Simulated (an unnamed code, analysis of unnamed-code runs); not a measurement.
# Core levels around Fe_Li in LiCl (Fm-3m)

Aim: core-level binding energies of the atoms next to Fe_Li in LiCl (Fm-3m), against far atoms. Model: a cell of 64 host atoms with 1 Li taken out and 1 Fe put in, relaxed beforehand.

Program: the unnamed code. Level of theory: plane-wave PAW DFT, LDA; single point of a charged defect supercell with a full core hole on one atom. Results are calculated unless marked as measured.

## (1) The structure

The cell holds 64 atoms: 31 Li, 32 Cl and 1 Fe. Cell: a = 9.929 Å, b = 9.929 Å, c = 9.929 Å, α = 90.0°, β = 90.0°, γ = 90.0°. It derives from LiCl (space group Fm-3m). Nearest the centre at fractional (0.500, 0.500, 0.500): Fe57 at 0.00 Å, Cl61 at 2.35 Å, Cl46 at 2.35 Å, Cl63 at 2.35 Å, Cl62 at 2.35 Å, Cl31 at 2.35 Å, Cl53 at 2.36 Å, Li59 at 3.64 Å. The cell carries charge +2.

The cell's shortest repeat is 9.9 Å.

## (2) A core hole on one atom

The cell is charged (+2), so each hole is a run of its own, at one more unit of charge.

Contents of core.qp2_M5.Cl_a/input.yaml:

```yaml
crystal:
  lattice:
    - [9.92897872, 0.0, 0.0]
    - [0.0, 9.92897872, 0.0]
    - [0.0, 0.0, 9.92897872]
  atoms:
    - { symbol: Li, position: [-7.523e-05, 5.803e-05, -0.00039619] }
    - { symbol: Li, position: [-0.00015679, 0.24806819, 0.24735993] }
    - { symbol: Li, position: [0.24762201, 0.00010322, 0.24740119] }
    - { symbol: Li, position: [0.24771565, 0.24796171, -0.00041662] }
    - { symbol: Cl_a, position: [-0.00018673, 0.0001916, 0.25124168] }
    - { symbol: Cl, position: [-0.00018068, 0.25182573, -0.00041857] }
    - { symbol: Cl, position: [0.25146847, 0.00017495, -0.00040361] }
    - { symbol: Cl, position: [0.2524621, 0.2527991, 0.25225259] }
    - { symbol: Li, position: [-0.00016464, 8.074e-05, 0.49960054] }
    - { symbol: Li, position: [-0.00016624, 0.24805553, 0.75173636] }
    - { symbol: Li, position: [0.2477376, 8.842e-05, 0.75178288] }
    - { symbol: Li, position: [0.23986568, 0.24036049, 0.49960162] }
    - { symbol: Cl, position: [-0.00013636, 0.00020541, 0.74797036] }
    - { symbol: Cl, position: [-0.00021866, 0.25390385, 0.49955443] }
    - { symbol: Cl, position: [0.25349718, 0.00018903, 0.49959074] }
    - { symbol: Cl, position: [0.25248874, 0.25284586, 0.74691171] }
    - { symbol: Li, position: [-0.00019009, 0.50013853, -0.00045569] }
    - { symbol: Li, position: [-0.00029021, 0.75235482, 0.24731151] }
    - { symbol: Li, position: [0.23995085, 0.50015637, 0.2397242] }
    - { symbol: Li, position: [0.24770142, 0.75236427, -0.00039627] }
    - { symbol: Cl, position: [-0.00022521, 0.50015753, 0.25333206] }
    - { symbol: Cl, position: [-0.00014419, 0.74846693, -0.00043074] }
    - { symbol: Cl, position: [0.2534805, 0.50013064, -0.0004151] }
    - { symbol: Cl, position: [0.25235815, 0.74753016, 0.25225483] }
    - { symbol: Li, position: [-0.00022064, 0.50022229, 0.49958811] }
    - { symbol: Li, position: [-0.00026661, 0.75240132, 0.75171772] }
    - { symbol: Li, position: [0.23983102, 0.50018915, 0.75939229] }
    - { symbol: Li, position: [0.23987396, 0.76007587, 0.49963954] }
    - { symbol: Cl, position: [-0.00023662, 0.50015709, 0.74582673] }
    - { symbol: Cl, position: [-0.00023594, 0.74647011, 0.49958409] }
    - { symbol: Cl, position: [0.26294602, 0.50016849, 0.4995519] }
    - { symbol: Cl, position: [0.25242688, 0.74747371, 0.74695066] }
    - { symbol: Li, position: [0.49991601, 0.00010927, -0.00034705] }
    - { symbol: Li, position: [0.49976972, 0.24030566, 0.23978947] }
    - { symbol: Li, position: [0.75200519, 0.00011486, 0.24743587] }
    - { symbol: Li, position: [0.7520377, 0.24799552, -0.00042739] }
    - { symbol: Cl, position: [0.49980643, 7.365e-05, 0.2533499] }
    - { symbol: Cl, position: [0.49985213, 0.25376355, -0.00038562] }
    - { symbol: Cl, position: [0.74821439, 0.00012558, -0.00042975] }
    - { symbol: Cl, position: [0.74712574, 0.25276055, 0.2522594] }
    - { symbol: Li, position: [0.4998029, 0.00017015, 0.49962998] }
    - { symbol: Li, position: [0.49986997, 0.24027697, 0.75941502] }
    - { symbol: Li, position: [0.75204487, 0.0001457, 0.75174744] }
    - { symbol: Li, position: [0.75963094, 0.24030455, 0.49953223] }
    - { symbol: Cl, position: [0.49981967, 0.00013053, 0.74587608] }
    - { symbol: Cl, position: [0.49980523, 0.26336064, 0.49954627] }
    - { symbol: Cl, position: [0.74610966, 0.00011175, 0.49962016] }
    - { symbol: Cl, position: [0.74714798, 0.25281188, 0.74689394] }
    - { symbol: Li, position: [0.49978479, 0.50005803, -0.00036225] }
    - { symbol: Li, position: [0.499712, 0.76000423, 0.23969948] }
    - { symbol: Li, position: [0.75967919, 0.50013511, 0.23975041] }
    - { symbol: Li, position: [0.75197523, 0.75236541, -0.00039845] }
    - { symbol: Cl, position: [0.49974301, 0.5002336, 0.26272165] }
    - { symbol: Cl, position: [0.49979569, 0.74646366, -0.00035331] }
    - { symbol: Cl, position: [0.74610992, 0.50016784, -0.0003852] }
    - { symbol: Cl, position: [0.74721387, 0.74750213, 0.25222933] }
    - { symbol: Fe, position: [0.49978959, 0.50018206, 0.49960057], spin: 5.0 }
    - { symbol: Li, position: [0.49987813, 0.75997895, 0.75944174] }
    - { symbol: Li, position: [0.75952422, 0.50014364, 0.75940095] }
    - { symbol: Li, position: [0.75958786, 0.75998289, 0.49956743] }
    - { symbol: Cl, position: [0.4998353, 0.50016323, 0.73643679] }
    - { symbol: Cl, position: [0.49976003, 0.73702161, 0.49960315] }
    - { symbol: Cl, position: [0.73664175, 0.50020721, 0.49956926] }
    - { symbol: Cl, position: [0.74717813, 0.74747848, 0.74698055] }
total_charge: 3
basis:
  ecutwfc: 420
  xc_grid: 2
hamiltonian:
  xc: lda
  pseudopotentials: { kind: paw, core_hole: { Cl_a: "2p" } }
kpoints:
  mp_grid: { grid: [1, 1, 1] }
magnetization:
  spin_polarized: true
  initial_magnetization: 5
  spin_locking: { lock_magnetization: hard }
scf:
  occupations: { method: fermi_dirac, width: 0.01 }
  max_iter: 80
output: {}
```

The run is started by

```bash
$ dft run input.yaml --threads 4 --pin off --max-ram 7536MiB --backend cpu --events-out ev --progress --plain --runs-dir out
```

Numbers of over 12 decimals in the logs are rounded to 6 here.

Log:

```text
[... repeated set-up lines and file paths are left out, and long positions are rounded to six places ...]
Engine: dft, aarch64-unknown-linux-gnu
Pseudopotentials: kind: paw
Pseudopotential: Li, paw, valence charge 3, recommended cutoff 420 eV (normal), Li.paw
Pseudopotential: Cl_a, paw, valence charge 8, recommended cutoff 420 eV (normal), Cl.paw, 2p core hole on 1 atom (core spin parallel to the valence's): core energy change +299.791348 eV an atom, in the total energy; [...]
Pseudopotential: Cl, paw, valence charge 7, recommended cutoff 420 eV (normal), Cl.paw
Pseudopotential: Fe, paw, valence charge 16, recommended cutoff 420 eV (normal), Fe.paw
Several datasets of one element share the cell: Cl_a, Cl
Functional definition: SPW92
  exchange = slater_x
  correlation = pw_c
Crystal: 64 atoms, lattice volume = 978.845 Å³
Basis set: ecut = 420 eV, 19213 PW (Γ), exchange–correlation on 144×144×144 points (8 copies of the dense FFT grid, shifted against one another)
Bands: 232, of which v1, the nominal top of the filled ones, is band 166 counted from 1 (165 counted from 0)
Symmetry: 1 space group operations
Space group: P1 (ITA 1), of the structure as read, at distance tolerance 9.9e-5 Å
Magnetic group: BNS 1.1 (UNI 1), of the structure as read, at distance tolerance 9.9e-5 Å
k-points: 1
Non-local potential: Li, projectors of the file, l = 0: 3, l = 1: 2, l = 2: 1
Non-local potential: Cl_a, projectors of the file, l = 0: 2, l = 1: 2, l = 2: 2
Non-local potential: Cl, projectors of the file, l = 0: 2, l = 1: 2, l = 2: 2
Non-local potential: Fe, projectors of the file, l = 0: 3, l = 1: 2, l = 2: 3, l = 3: 1
PAW form: soft (Blöchl's): semilocal exchange-correlation on the pseudo side does not see the compensation charge
PAW frozen core: Cl_a, regenerated for the run's functional, and the local potential with it (the file was generated under x = pbe(κ = 0.804, μ = 0.219515), c = pbe(β = 0.066725))
PAW frozen core: Cl, regenerated for the run's functional, and the local potential with it (the file was generated under x = pbe(κ = 0.804, μ = 0.219515), c = pbe(β = 0.066725))
PAW frozen core: Fe, regenerated for the run's functional, and the local potential with it (the file was generated under x = pbe(κ = 0.804, μ = 0.219515), c = pbe(β = 0.066725))
PAW one-centre angular grid: Li, 110 points (default); XC on 64 Gauss nodes
PAW one-centre angular grid: Cl_a, 110 points (default); XC on its mesh's 2551 points in the sphere
PAW one-centre angular grid: Cl, 110 points (default); XC on 64 Gauss nodes
PAW one-centre angular grid: Fe, 590 points (default); XC on 64 Gauss nodes
Initial density: superposition of atomic densities (chi_scale 0.1, normalization cell, long waves kept (reshape's long-wave potential 0.08 eV rms))
Starting moments: Σ|m| = 5 μB on 1 of 64 sites
Initial wavefunctions: pseudopotential atomic-orbital guess
Functional: x = slater, c = lda
SCF iter   1: F=—  HF=-44041.648965 eV  |F-HF|=—  |Δ(HF+E_count)|=         —  Δρ=1.28e-1 (↑2.21e-2 ↓1.28e-1)  dr2=2.40e2  dr2_m=2.83e1  M=5.000 μB ∫|m|=5.066 μB  β_m=0.30  ethr=3.10e-3  ⟨swp⟩=9.5  Hψ=2529  notcnv=0  defer=68
preconditioner: auto → Resta (q_TF=auto, 2.277 Å⁻¹)  ε∞=3.3  [insulator: Δε(μ)=0.138 eV  Ē_g=12.687 eV  σ=0.010 eV  W_gap=1.00  n_scr=178 (ndim 8)  ℏωp=19.2 eV  f_vac=0.000  D(μ)=0.51/eV (n_scr^D=0)  ε∞_Penn≈3.3]
spin=Collinear: Resta preconditioning applied to the charge; magnetization (m = ρ↑ − ρ↓) channel mixes plain (no charge-response kernel on spin).
SCF iter   2: F=—  HF=-44027.945501 eV  |F-HF|=—  |Δ(HF+E_count)|=    1.37e1  Δρ=7.89e-2 (↑7.89e-2 ↓4.17e-2)  dr2=1.69e2  dr2_m=3.56e0  M=5.000 μB ∫|m|=5.042 μB  β_m=0.25  ethr=3.10e-3  ⟨swp⟩=5.0  Hψ=1219  notcnv=0  defer=113
SCF iter   3: F=—  HF=-44014.344864 eV  |F-HF|=—  |Δ(HF+E_count)|=    1.36e1  Δρ=1.80e-2 (↑1.18e-2 ↓1.80e-2)  dr2=6.01e0  dr2_m=8.48e-1  M=5.000 μB ∫|m|=5.088 μB  β_m=0.25  ethr=3.10e-3  ⟨swp⟩=3.5  Hψ=897  notcnv=0  defer=113
SCF iter   4: F=—  HF=-44013.749388 eV  |F-HF|=—  |Δ(HF+E_count)|=   5.95e-1  Δρ=1.21e-2 (↑9.60e-3 ↓1.21e-2)  dr2=3.56e0  dr2_m=3.86e-1  M=5.000 μB ∫|m|=5.088 μB  β_m=0.63  ethr=1.82e-3  ⟨swp⟩=2.0  Hψ=642  notcnv=0  defer=122
SCF iter   5: F=—  HF=-44012.742188 eV  |F-HF|=—  |Δ(HF+E_count)|=    1.01e0  Δρ=1.77e-3 (↑1.77e-3 ↓1.69e-3)  dr2=1.51e-1  dr2_m=2.19e-3  M=5.000 μB ∫|m|=5.097 μB  β_m=0.69  ethr=1.08e-3  ⟨swp⟩=3.0  Hψ=785  notcnv=0  defer=122
SCF iter   6: F=—  HF=-44012.712924 eV  |F-HF|=—  |Δ(HF+E_count)|=   2.93e-2  Δρ=2.05e-3 (↑1.24e-3 ↓2.05e-3)  dr2=2.12e-2  dr2_m=2.18e-2  M=5.000 μB ∫|m|=5.098 μB  β_m=0.71  ethr=4.55e-5  ⟨swp⟩=3.0  Hψ=775  notcnv=0  defer=122
SCF iter   7: F=—  HF=-44012.713719 eV  |F-HF|=—  |Δ(HF+E_count)|=   7.95e-4  Δρ=1.90e-3 (↑7.50e-4 ↓1.90e-3)  dr2=1.69e-2  dr2_m=1.52e-2  M=5.000 μB ∫|m|=5.097 μB  β_m=0.84  ethr=6.41e-6  ⟨swp⟩=3.0  Hψ=881  notcnv=0  defer=122
SCF iter   8: F=—  HF=-44012.713853 eV  |F-HF|=—  |Δ(HF+E_count)|=   1.33e-4  Δρ=9.83e-4 (↑4.23e-4 ↓9.83e-4)  dr2=3.53e-3  dr2_m=4.36e-3  M=5.000 μB ∫|m|=5.097 μB  β_m=0.92  ethr=5.10e-6  ⟨swp⟩=3.0  Hψ=457  notcnv=0  defer=122
SCF iter   9: F=—  HF=-44012.713805 eV  |F-HF|=—  |Δ(HF+E_count)|=   4.71e-5  Δρ=5.29e-4 (↑3.12e-4 ↓5.29e-4)  dr2=5.31e-4  dr2_m=1.56e-3  M=5.000 μB ∫|m|=5.097 μB  β_m=0.96  ethr=1.07e-6  ⟨swp⟩=2.0  Hψ=514  notcnv=0  defer=122
SCF iter  10: F=—  HF=-44012.713893 eV  |F-HF|=—  |Δ(HF+E_count)|=   8.77e-5  Δρ=1.38e-4 (↑1.36e-4 ↓1.38e-4)  dr2=2.89e-5  dr2_m=1.62e-4  M=5.000 μB ∫|m|=5.096 μB  β_m=0.95  ethr=1.60e-7  ⟨swp⟩=2.0  Hψ=678  notcnv=0  defer=122
SCF iter  11: F=—  HF=-44012.714887 eV  |F-HF|=—  |Δ(HF+E_count)|=   9.94e-4  Δρ=8.69e-5 (↑1.58e-5 ↓8.69e-5)  dr2=1.29e-4  dr2_m=1.35e-5  M=5.000 μB ∫|m|=5.096 μB  β_m=0.87  ethr=8.73e-9  ⟨swp⟩=2.5  Hψ=644  notcnv=0  defer=122
SCF iter  12: F=—  HF=-44012.714873 eV  |F-HF|=—  |Δ(HF+E_count)|=   1.38e-5  Δρ=6.70e-6 (↑3.52e-6 ↓6.70e-6)  dr2=1.31e-6  dr2_m=6.09e-8  M=5.000 μB ∫|m|=5.096 μB  β_m=0.91  ethr=8.73e-9  ⟨swp⟩=2.0  Hψ=674  notcnv=0  defer=122
SCF iter  13: F=-44012.714873 eV  HF=-44012.714873 eV  |F-HF|=7.90e-8  |Δ(HF+E_count)|=   1.84e-7  Δρ=1.90e-6 (↑1.19e-6 ↓1.90e-6)  dr2=9.46e-8  dr2_m=2.27e-9  M=5.000 μB ∫|m|=5.096 μB  ethr=3.02e-11  ⟨swp⟩=2.0  Hψ=1162  notcnv=0
SCF 1 converged in 13 iterations: F = -44012.714873 eV  dr2 = 9.46e-8
  greatest PAW one-centre occupation: 1.004 electrons in one spin orbital (limit 2), on the Fe atom at site 56 (counted from 0), in its partial waves of l = 1
SCF converged after 13 iterations
Stability checked in part: among states of this total moment the steps that led to this state did not find it unstable. No probe was made; neither looks for a lower state of another moment (fixed_total_moment; see scf.lower_state_search)
Magnetization: 5.0000 μB (168.0000 up, 163.0000 down)
Absolute magnetization: 5.0954 μB (∫|ρ↑−ρ↓|, with the PAW one-centre terms)
Spin contamination: 0.0061 ħ² per cell (⟨S²⟩ above its minimum at these occupations)
Per-site moments (μB) at R_I (Å): [(-0.000597246, 1.030249), (-0.000591621, 1.014944), (-0.00059345, 1.015057), [... 61 left out ...]
Free energy (F): -44012.714873 eV
Harris-Foulkes:  -44012.714873 eV  (|F-HF|=7.90e-8)
Internal energy: -44012.714873 eV  (E = F + TS)
E sigma→0 (E₀):  -44012.714873 eV
Fermi energy:    3.346707 (↑ 5.752137, ↓ 3.189174) eV
--- Per-component energies (eV) ---
  E_band       = -3422.687990
  E_kinetic    = 6235.637237
  E_local      = -14135.818076  (includes V_loc(G=0)·N_el)
  E_nonlocal   = 178.258001
  E_hartree    = 4696.780982
  E_xc         = -3853.560887
  E_vxc        = -4494.120072  (∫ρ·V_xc dr)
  E_paw        = -21844.938744  (= ΣΔE_a)
  E_vpaw       = -600.222236  (= ΣTr[D̂ρ^β])
  E_aug_tail   = 0.004548  (compensation charges beyond the density's cutoff)
  E_ewald      = -15595.176062
  E_core_change = 306.098128  (= ΣΔE_core)
  E_smearing   = -0.000000  (= −TS)
  E_closure    = -0.000000  (closes the sum)
  E_deformation_potential = 38.137747  (in the stress; not in F)
  Σ components = -44012.714873   (vs F -44012.714873, Δ=0.00e0)
```

Elapsed: 13 s, on 4 threads of Arm Neoverse V2, shared host; peak memory 1.5 GiB.

Reading the cycles: dr2 is the Hartree energy of the density residual (eV), the measure of convergence; HF is the Harris–Foulkes estimate of the energy, which meets the free energy F at convergence.

## (3) The other atoms

The same input with the label on another atom. Differences of total energies between atoms of one element are shifts of the binding energy; the hole's own image term cancels, but its interaction with the images of the charged defect depends on where it sits, and is left in.

```csv
atom,shell,distance (Å),shift from the farthest atom (eV),time
Cl61,2p,2.35,+0.53,13 s
Cl48,2p,4.25,+0.01,13 s
Cl55,2p,5.53,+0.16,13 s
Cl6,2p,7.44,+0.00,12 s
Cl5,2p,7.44,+0.00,13 s
```

## (4) Outcome

| Property | Result |
| --- | --- |
| shift of Cl 2p on Cl61, 2.3 Å from the centre | +0.53 eV |
| shift of Cl 2p on Cl55, 5.5 Å from the centre | +0.16 eV |
| shift of Cl 2p on Cl48, 4.2 Å from the centre | +0.01 eV |

In words: The largest shift is +0.53 eV, on Cl61: a higher binding energy, as for an atom that has lost valence charge or screens less. Total-energy differences hold the final-state screening. The far atom is only some ångströms off, so it stands for the bulk roughly; holes see their images. Limits: sampling at the zone centre alone can move energies of charged and open-shell states by tenths of an eV or more in cells of this size; LDA makes the gap too small and tends to spread out bound carriers.

[Logs are printed without paths, hosts, clocks, repeated set-up lines and the standing remarks that a program may print on its own settings, such as how far it seeks lower states.]

[Hosts, paths, dates, database ids (printed as entryN), source tags and the programs' standing remarks are cut or masked in the printed files.]

[For some hosts the program warned that the k-mesh of the response run may be too coarse for force constants and the static dielectric constant; such warnings are not shown here.]
